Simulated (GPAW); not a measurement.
Computed results, one entry a study.

```cif
data_in7gap8
_symmetry_space_group_name_H-M 'P 1'
_symmetry_Int_Tables_number 1
_cell_length_a 8.2261
_cell_length_b 8.2261
_cell_length_c 8.2261
_cell_angle_alpha 60.000
_cell_angle_beta 60.000
_cell_angle_gamma 60.000
_cell_volume 393.61
loop_
_atom_site_label
_atom_site_type_symbol
_atom_site_fract_x
_atom_site_fract_y
_atom_site_fract_z
_atom_site_occupancy
In1 In 0.00033 0.99903 0.99788 1
P2 P 0.12549 0.12455 0.12275 1
In3 In 0.99990 0.00084 0.49774 1
P4 P 0.12089 0.13869 0.61848 1
In5 In 0.99978 0.49973 0.00008 1
P6 P 0.12002 0.61958 0.13930 1
Ga7 Ga 0.99957 0.49956 0.50040 1
P8 P 0.11885 0.62096 0.62028 1
In9 In 0.50021 0.99971 0.00004 1
P10 P 0.62496 0.12455 0.12487 1
In11 In 0.50051 0.99666 0.50031 1
P12 P 0.62474 0.12275 0.62523 1
In13 In 0.49935 0.50001 0.99887 1
P14 P 0.62447 0.62491 0.12406 1
In15 In 0.49839 0.49793 0.49924 1
P16 P 0.63872 0.61743 0.61960 1
_calc_subject 'Core-hole calculation of the P K edge in zinc-blende (GaP)₁₋ₓ(InP)ₓ at x = 0.875'
_calc_method 'X-ray absorption from dipole matrix elements to empty bands, plane-wave PAW LDA (and 2 further levels or steps)'
_calc_program 'GPAW 26.7.0'
_calc_settings_of_one_run 'absorber element P, edge K, core hole XCH, cutoff 400 eV, 3×3×3 k-mesh, smearing width 0.04 eV, charge keyword -1 e, hole distance 8.226 Å, k mesh spectrum 4×4×4, empty bands 201, core width tabulated 0.53 eV'
_calc_cost '6 runs, 28 min in all on 4 MPI ranks of Arm Neoverse V1, shared host (the runs of this entry)'
_calc_absorber_and_edge 'P K, atom 2 of the ground-state input (counted from 1)'
_calc_surroundings '4 In at 2.52 Å (tetrahedral)'
_calc_highest_intensity_below_16_ev '3.9 eV above the zero, height 2.19'
_calc_photon_energy_of_the_zero_with_the_added_terms '2131.1 eV (raw 2146.9 eV; LDA puts this hole about 8 eV below PBE, itself good to a few eV)'
```

[Logs are printed without paths, hosts, clocks, repeated set-up lines and the standing remarks that a program may print on its own settings, such as how far it seeks lower states.]

[Hosts, paths, dates, database ids (printed as entryN), source tags and the programs' standing remarks are cut or masked in the printed files.]

[Lists of maxima count a maximum above −3 eV only where it reaches 4 % of the highest in the window and stands out from its surroundings by 2 % of it (1.5 % where it reaches 55 %); shoulders and weaker maxima are passed over, and of the rest the first, up to two pre-edge ones and the few strongest are named.]
